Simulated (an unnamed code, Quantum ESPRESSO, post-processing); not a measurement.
# 1T-IrS2, 1 layer: response to a perpendicular field, part 2 of 2

How does 1T-IrS2, 1 layer respond to a gate-like field without added charge?

Quantum ESPRESSO 7.5; plane-wave DFT, PBE, GBRV ultrasoft pseudopotentials; geometry and cross-check by the unnamed code with PAW datasets.

So far. Step 13 (Bands along a path: field -0.2 V/Å): Upper empty bands that drop with the field can be states of the vacuum, held by the sawtooth; they depend on the cell's width. Step 14 (Valence density): The density integrates to 27.000 electrons, as the 27 of the input ask.

**16. Charge moved by a field of 0.2 V/Å (continued)**

The planar mean oscillates, so the rows of the table below give means over windows of 1 Å about each position, cut where the curve ends. Its maxima inside the range that stand out by 2 % of the span (Å: e/Å³): 7.7: 7.8e-4, 9.1: 1.9e-4, 11.0: -2.6e-5. Its minima: 8.6: 3.1e-5, 10.6: -1.9e-4, 11.9: -8.0e-4.

Planar mean against z; means over each step:

```tsv
z (Å)	planar mean (e/Å³)
2	1.1e-8
3	1.0e-7
4	9.6e-7
5	8.8e-6
6	7.0e-5
7	4.1e-4
8	5.1e-4
9	9.3e-5
10	-3.4e-5
11	-1.4e-4
12	-6.7e-4
13	-2.2e-4
14	-2.9e-5
15	-2.9e-6
16	-2.7e-7
17	-2.4e-8
```

Table of running integral, electrons below z by z:

z (Å), running integral, electrons below z (e/Å²) and a bar:
```
        3    0.00000 
        4    0.00000 
        5    0.00000 
        6    0.00003 #
        7    0.00023 ######
        8    0.00089 ########################
        9    0.00105 #############################
       10    0.00110 ##############################
       11    0.00100 ###########################
       12    0.00053 ##############
       13    0.00008 ##
       14    0.00001 
       15    0.00000 
       16    0.00000
```

**17. Polarisability from the dipole between 0 and 0.1 V/A**

Read from the output:

```
change of slope in the vacuum : 0.10000 eV/Å
polarisability a cell         : 3.903 Å³
sheet polarisability 4πα/A    : 4.465 Å
```

Table of change of the potential energy, second field less first by z:

```tsv
z (Å)	change of the potential energy, second field less first (eV)
0	-0.378
1	-0.657
2	-0.557
3	-0.457
4	-0.357
5	-0.257
6	-0.158
7	-0.0666
8	-0.0123
9	-0.00153
10	1.8e-4
11	0.00463
12	0.0256
13	0.100
14	0.197
15	0.296
16	0.396
17	0.496
18	0.596
19	0.676
```

**18. Dipole against field**

The dipole along the normal, dipole moment by applied field:

```tsv
applied field (V/Å)	dipole along the normal, dipole moment (e·Å)
-0.200	-0.0543
0.000	2.1e-5
0.100	0.0271
0.200	0.0543
```

**19. Cross-check with the unnamed code: field 0.1 V/Å**

As a check, the same structure is run in the unnamed code.

Level of this step: plane-wave DFT, PBE, unnamed-code PAW (unnamed code).

input.yaml

```yaml
crystal:
  lattice:
    - [3.5618096839, 0.0, 0.0]
    - [-1.780904842, 3.0846176697, 0.0]
    - [0.0, 0.0, 19.6277552362]
  atoms:
    - { symbol: S, position: [0.6666666667, 0.3333333333, 0.439148526] }
    - { symbol: Ir, position: [0.0, 0.0, 0.4999999934] }
    - { symbol: S, position: [0.3333333333, 0.6666666667, 0.5608514806] }
kpoints:
  mp_grid: { grid: [12, 12, 1] }
hamiltonian:
  xc: pbe
scf:
  occupations: { method: fermi_dirac, width: 0.054 }
  convergence: { dr2_threshold: 1.0e-09 }
efield:
  axis: 3
  dipole_correction: true
  ramp_position: 0.97
  ramp_width: 0.04
  amplitude: 0.1
output:
  write_potential: true
  write_density: true
  volumetric_format: npy
```

Command:

```console
$ dft run input.yaml --threads 4 --pin off --max-ram 8192MiB --backend cpu --events-out ev --progress --plain --runs-dir out
```

The job ended after 3.2 s (4 threads of Arm Neoverse V1, shared host; peak memory 0.45 GiB; 12 s of CPU time).

Numbers from this step:

| Quantity | Value |
| --- | --- |
| free energy | -13740.1467 eV |
| energy at zero smearing | -13740.1311 eV |
| smearing term TS | 0.03120 eV |
| Fermi energy | -1.690 eV |
| dipole along the normal | 0.02716 e·Å |

At 0.1 V/Å the unnamed code's dipole is 0.0272 e Å against 0.0271 from pw.x.

**20. The same in the unnamed code: field -0.1 V/Å**

input.yaml is the input of step 19 with these lines changed:

```diff
@@ -21,3 +21,3 @@
   ramp_width: 0.04
-  amplitude: 0.1
+  amplitude: -0.1
 output:
```

Run time: 3.1 s. Hardware: 4 threads; peak memory 0.45 GiB.

Read from the output:

```
Fermi energy            : -1.721 eV
dipole along the normal : -0.02715 e·Å
```

**21. Dipole against field, the unnamed code**

Table of dipole along the normal, dipole moment by applied field:

```tsv
applied field (V/Å)	dipole along the normal, dipole moment (e·Å)
-0.1000	-0.0272
0.0000	2.1e-6
0.1000	0.0272
```

**22. SCF with pw.x, with eopreg = 0.01**

How much does a setting matter? One run is repeated with a change.

Level of this step: plane-wave DFT, PBE, GBRV ultrasoft pseudopotentials (Quantum ESPRESSO 7.5).

f1.w0.in

```
&control
  prefix = 'f1.w0'
  outdir = './out'
  pseudo_dir = './pseudo'
  calculation = 'scf'
  tprnfor = .true.
  tefield = .true.
  dipfield = .true.
/
&system
  ibrav = 0
  nat = 3
  ntyp = 2
  ecutwfc = 40
  ecutrho = 200
  occupations = 'smearing'
  smearing = 'fd'
  degauss = 0.004
  edir = 3
  emaxpos = 0.97
  eopreg = 0.01
  eamp = 0.00194469
/
&electrons
  conv_thr = 1e-09
  mixing_beta = 0.4
  electron_maxstep = 120
  mixing_mode = 'plain'
/
ATOMIC_SPECIES
  S   32.0600  s_pbe_v1.4.uspp.F.UPF
  Ir  192.2170  ir_pbe_v1.2.uspp.F.UPF
CELL_PARAMETERS angstrom
  3.56180968393974 0.00000000000000 0.00000000000000
  -1.78090484196987 3.08461766973724 0.00000000000000
  0.00000000000000 0.00000000000000 19.62775523620000
ATOMIC_POSITIONS crystal
  S   0.666666666667 0.333333333333 0.439148526026
  Ir  -0.000000000000 -0.000000000000 0.499999993362
  S   0.333333333333 0.666666666667 0.560851480611
K_POINTS automatic
  12 12 1 0 0 0
```

Command:

```console
$ OMP_NUM_THREADS=1 mpirun -n 4 pw.x -nk 4 -in f1.w0.in > f1.w0.out
```

Beside the run it was changed from:

```tsv
quantity	this run	unchanged run	difference
dipole along the normal (e·Å)	0.02719	0.02713	6.2e-5
free energy (eV)	-3129.671	-3129.671	-1.4e-7
SCF iterations	13	9
```

The free energy moves by -4.5e-05 meV an atom.

This run starts from superposed atoms, the unchanged one from a saved density, so their iteration counts don't compare.

The physical values in this table move by up to 0.23 %.

**23. A check by hand**

α = Δp/E = (0.02713 − (0.00002)) e Å / 0.1 V/Å = 0.2711 e Å²/V; times e/(4πε₀) = 14.40 V Å this is 3.903 Å³. With A = 10.987 Å², 4πα/A = 4.464 Å.

**24. Results**

| Property | Result |
| --- | --- |
| polarisability along the normal, a cell | 3.90 Å³ |
| sheet polarisability 4πα/A | 4.46 Å |
| dipole without a field | 0 e·Å |

**Reading.** The sheet answers a field with a polarisability of 3.90 Å³ a cell, or 4πα/A = 4.46 Å (PBE, GBRV ultrasoft). In pw.x the dipole follows the field linearly over the range tried. A perfect conductor 4.46 Å thick would screen alike; the outer atoms lie 2.39 Å apart. At 0.1 V/Å the sheet takes 0.446 eV off the potential drop. Quantum ESPRESSO and the unnamed code give 3.903 and 3.910 Å³ for the polarisability (pw.x from 0 and 0.1 V/Å, the unnamed code from ±0.1 V/Å), which agree. The ions stay at their zero-field places, so this is the electrons' response alone. Without a field the sheet has no gap. Spin-orbit coupling is left out; depending on the atoms that carry the levels of interest, it can split and shift them by tenths of an eV to an eV or more. The runs have no spin polarisation although the electron count is odd.

[Logs are printed without paths, hosts, clocks, repeated set-up lines and the standing remarks that a program may print on its own settings, such as how far it seeks lower states.]

[Hosts, paths, dates, database ids (printed as entryN), source tags and the programs' standing remarks are cut or masked in the printed files.]

[Maps of the electrostatic potential energy from the unnamed code leave out the sawtooth potential of an applied field or a dipole correction, so their vacuum need not be flat; planar profiles and work functions include it.]
